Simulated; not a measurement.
# Simulated STM of Cu(100)-(3x1)-Au surface alloy, part 4 of 4

Aim: Tersoff-Hamann images and vacuum spectra of Cu(100)-(3x1)-Au surface alloy.

Plane-wave DFT, PBE-D3(BJ), built-in PAW (the session's first sound run).

So far, work function, upper face (eV): step 2 (relaxing the slab, PBE D3(BJ)) 4.82; step 3 (images and spectra, PBE D3(BJ)) 4.79; step 4 (another functional: hamiltonian.xc = "r2scan") 4.79; step 5 (another functional: hamiltonian.xc = "lda") 5.18.

### 7. The same run with other settings

Level of this step: plane-wave DFT, PBE-D3(BJ), built-in PAW; Tersoff-Hamann images.

An input spoilt on purpose, to show how the run answers: it repeats the earlier run that gave the images with crystal.atoms[8].position from [0.8348056779, 0.5, 0.5307042117] to [0.39862482, 0.0, 0.45239036], and scf.max_iter set to 100; its output block differs too.

Input file input.yaml:

```yaml
crystal:
  lattice:
    - [7.6579664403, 0.0, 0.0]
    - [0.0, 2.5526554801, 0.0]
    - [0.0, 0.0, 22.779]
  atoms:
    - { symbol: Cu, position: [0.1666666667, 0.5, 0.373150709] }
    - { symbol: Cu, position: [0.5000000017, 0.5, 0.373150709] }
    - { symbol: Cu, position: [0.8333333317, 0.5, 0.373150709] }
    - { symbol: Cu, position: [1.7e-09, 0.0, 0.4523903595] }
    - { symbol: Cu, position: [0.3333333317, 0.0, 0.4523903595] }
    - { symbol: Cu, position: [0.6666666667, 0.0, 0.4523903595] }
    - { symbol: Cu, position: [0.1666666667, 0.5, 0.5306582565] }
    - { symbol: Cu, position: [0.4985276554, 0.5, 0.5307042117] }
    - { symbol: Cu, position: [0.39862482, 0.0, 0.45239036] }
    - { symbol: Cu, position: [0.0067159643, 0.0, 0.6084587038] }
    - { symbol: Cu, position: [0.326617369, 0.0, 0.6084587038] }
    - { symbol: Au, position: [0.6666666667, 0.0, 0.6200717157] }
kpoints:
  mp_grid: { grid: [8, 24, 1] }
hamiltonian:
  xc: pbe
  dispersion: d3bj
scf:
  occupations: { method: fermi_dirac, width: 0.05 }
  convergence: { dr2_threshold: 1.0e-09 }
  n_extra_bands: 25
  max_iter: 100
efield:
  axis: 3
  dipole_correction: true
  ramp_position: 0.97
  ramp_width: 0.06
output:
  band_densities: [{ e_range: [-0.7, 0] }, { e_range: [0, 0.7] }]
  write_potential: true
  write_density: true
  volumetric_format: npy
```

Command:

```console
dft run input.yaml --threads 4 --pin off --max-ram 12288MiB --backend cpu --events-out ev --progress --plain --runs-dir out
```

Numbers of over 12 decimals in the logs are rounded to 6 here.

The log of the run:

```text
scf.n_extra_bands = 25 over 114 filled bands (N_el = 228.0): the run solves 139 bands
Engine: dft, aarch64-unknown-linux-gnu
Pseudopotentials: kind: paw
Pseudopotential: Cu, paw, valence charge 19, recommended cutoff 420 eV (normal), Cu.paw
Pseudopotential: Au, paw, valence charge 19, recommended cutoff 420 eV (normal), Au.paw
Functional definition: PBE
  parameter kappa = 0.804
  parameter beta = 0.066725
  exchange = pbe_x(kappa = kappa, mu = beta*pi^2/3)
  correlation = pbe_c(beta = beta)
Crystal: 12 atoms, lattice volume = 445.287 Å³
Basis set: ecut = 420 eV, 8745 PW (Γ)
Bands: 139, of which v1, the nominal top of the filled ones, is band 114 counted from 1 (113 counted from 0)
Symmetry: 2 space group operations
Space group: Pm (ITA 6), of the structure as read, at distance tolerance 7.6e-5 Å
k-points: 65 of 192 (time reversal used)
Non-local potential: Cu, projectors of the file, l = 0: 3, l = 1: 2, l = 2: 3, l = 3: 1
Non-local potential: Au, projectors of the file, l = 0: 3, l = 1: 2, l = 2: 2, l = 3: 1
PAW form: soft (Blöchl's): semilocal exchange-correlation on the pseudo side does not see the compensation charge
PAW one-centre angular grid: Cu, 590 points (default); XC on 64 Gauss nodes
PAW one-centre angular grid: Au, 590 points (default); XC on 64 Gauss nodes
Initial density: superposition of atomic densities (neutral atoms: chi_scale 0, normalization atom), corrected by the library's trained network
Initial wavefunctions: pseudopotential atomic-orbital guess
Functional: x = pbe(κ = 0.804, μ = 0.219515), c = pbe(β = 0.066725)
SCF iter   1: F=—  HF=-84867.706036 eV  |F-HF|=—  |Δ(HF+E_count)|=         —  Δρ=9.03e-1  dr2=9.89e3  ethr=1.77e-3  p=-0.787 e·Å  D=-3.20e-1 V/Å  ΔV_dip=7.29 eV  dr2_dipole=9.45e2  V_vac-E_F(+/−)=5.25/-2.04 eV  ⟨swp⟩=27.1  Hψ=127928  notcnv=0  defer=378
efield: sawtooth ramp at fractional position 0.9700 (set: `efield.ramp_position`, or a place that a band, a saddle search or an elastic batch's reference lends), width 0.0600; the density the first Hamiltonian is built on has a dipole p = -0.787 e·Å; the dipole correction subtracts the counter field D = -3.20e-1 V/Å, which shifts the + side's vacuum level by +7.29 eV against the − side's; the planar-averaged density in the ramp window peaks in size at 4.7e-5 e/Å³
preconditioner: auto → LDOS  [metal: Δε(μ)=0.004 eV  Ē_g=13.112 eV  σ=0.050 eV  W_gap=0.02  n_scr=76 (ndim 8)  ℏωp=17.8 eV  f_vac=0.651  D(μ)=4.49/eV (n_scr^D=22)  β→1.0]
SCF iter   2: F=—  HF=-97482.267762 eV  |F-HF|=—  |Δ(HF+E_count)|=    1.26e4  Δρ=2.79e0  dr2=7.50e4  ethr=1.77e-3  p=0.523 e·Å  D=2.13e-1 V/Å  ΔV_dip=-4.85 eV  dr2_dipole=8.67e2  V_vac-E_F(+/−)=61.21/66.52 eV  ⟨swp⟩=46.0  Hψ=402221  notcnv=951  defer=1355  recentre
SCF iter   3: F=—  HF=-84611.973084 eV  |F-HF|=—  |Δ(HF+E_count)|=    1.29e4  Δρ=7.79e-1  dr2=9.36e3  ethr=1.77e-3  p=6.899 e·Å  D=2.80e0 V/Å  ΔV_dip=-63.86 eV  dr2_dipole=5.31e3  V_vac-E_F(+/−)=-4.53/59.21 eV  ⟨swp⟩=29.6  Hψ=250382  notcnv=0  defer=1363
SCF iter   4: F=—  HF=-84305.936400 eV  |F-HF|=—  |Δ(HF+E_count)|=    3.06e2  Δρ=5.54e-1  dr2=1.01e3  ethr=1.77e-3  p=4.830 e·Å  D=1.96e0 V/Å  ΔV_dip=-44.71 eV  dr2_dipole=8.23e0  V_vac-E_F(+/−)=8.24/52.72 eV  ⟨swp⟩=24.6  Hψ=184069  notcnv=0  defer=1192
SCF iter   5: F=—  HF=-84039.752373 eV  |F-HF|=—  |Δ(HF+E_count)|=    2.66e2  Δρ=3.55e-1  dr2=6.22e2  ethr=1.77e-3  p=3.175 e·Å  D=1.29e0 V/Å  ΔV_dip=-29.39 eV  dr2_dipole=2.23e1  V_vac-E_F(+/−)=13.62/42.88 eV  ⟨swp⟩=11.7  Hψ=50612  notcnv=0  defer=1196
SCF iter   6: F=—  HF=-83942.844513 eV  |F-HF|=—  |Δ(HF+E_count)|=    9.69e1  Δρ=4.84e-1  dr2=1.44e3  ethr=1.77e-3  p=2.784 e·Å  D=1.13e0 V/Å  ΔV_dip=-25.77 eV  dr2_dipole=2.72e2  V_vac-E_F(+/−)=-1.81/23.81 eV  ⟨swp⟩=15.8  Hψ=54007  notcnv=0  defer=1176  recentre
SCF iter   7: F=—  HF=-83904.502321 eV  |F-HF|=—  |Δ(HF+E_count)|=    3.83e1  Δρ=1.83e-1  dr2=1.54e2  ethr=1.77e-3  p=1.187 e·Å  D=4.82e-1 V/Å  ΔV_dip=-10.99 eV  dr2_dipole=8.97e-1  V_vac-E_F(+/−)=10.70/21.67 eV  ⟨swp⟩=12.9  Hψ=52058  notcnv=0  defer=1106
Error: SIGTERM received: cancelled by the caller after 7 completed SCF iterations
```

Elapsed: 10 min, on 4 threads of Arm Neoverse V1, shared host; peak memory 3.1 GiB.

Residual by cycle:

cycle, log10 residual and a bar from the least value:
```
        1        4.0 ####################
        2        4.9 ##############################
        3        4.0 ####################
        4        3.0 #########
        5        2.8 #######
        6        3.2 ###########
        7        2.2
```

The run was cut off at its time limit.

After 7 cycles the residual stands at 154.

The program's message: “Error: SIGTERM received: cancelled by the caller after 7 completed SCF iterations”

The fault put into the input: atoms that overlap.

### 8. What came out

* work function: 4.79 eV
* filled states, sample bias -0.2 V, setpoint the mean density at 3 Å: corrugation 0.30 Å, highest over Au
* filled states, sample bias -0.2 V, setpoint the mean density at 5 Å: corrugation 0.17 Å, highest over Au
* filled states, sample bias -0.7 V, setpoint the mean density at 3 Å: corrugation 0.32 Å, highest over Au
* filled states, sample bias -0.7 V, setpoint the mean density at 5 Å: corrugation 0.19 Å, highest over Au
* filled states, sample bias -1.5 V, setpoint the mean density at 3 Å: corrugation 0.31 Å, highest over Au
* filled states, sample bias -1.5 V, setpoint the mean density at 5 Å: corrugation 0.18 Å, highest over Au
* empty states, sample bias +0.2 V, setpoint the mean density at 3 Å: corrugation 0.31 Å, highest over Au
* empty states, sample bias +0.2 V, setpoint the mean density at 5 Å: corrugation 0.20 Å, highest over Au
* empty states, sample bias +0.7 V, setpoint the mean density at 3 Å: corrugation 0.34 Å, highest over Au
* empty states, sample bias +0.7 V, setpoint the mean density at 5 Å: corrugation 0.24 Å, highest over Au
* empty states, sample bias +1.5 V, setpoint the mean density at 3 Å: corrugation 0.35 Å, highest over Au
* empty states, sample bias +1.5 V, setpoint the mean density at 5 Å: corrugation 0.25 Å, highest over Au

What this shows: The bright spots lie over Au in the filled states and over Au in the empty states, with corrugations from 0.17 to 0.35 Å. Between 3 and 5 Å the density falls as exp(−2κz) with κ from 1.05 to 1.22 Å⁻¹, so the current drops by a factor of 8.1 to 11 per ångström. The Tersoff-Hamann model takes an s-wave tip and leaves out forces between tip and sample. The in-plane cell was held at the value typed in, not relaxed. Spin-orbit coupling is left out, which matters for the bands of elements this heavy.

[Logs are printed without paths, hosts, clocks, repeated set-up lines and the standing remarks that a program may print on its own settings, such as how far it seeks lower states.]

[Hosts, paths, dates, database ids (printed as entryN), source tags and the programs' standing remarks are cut or masked in the printed files.]
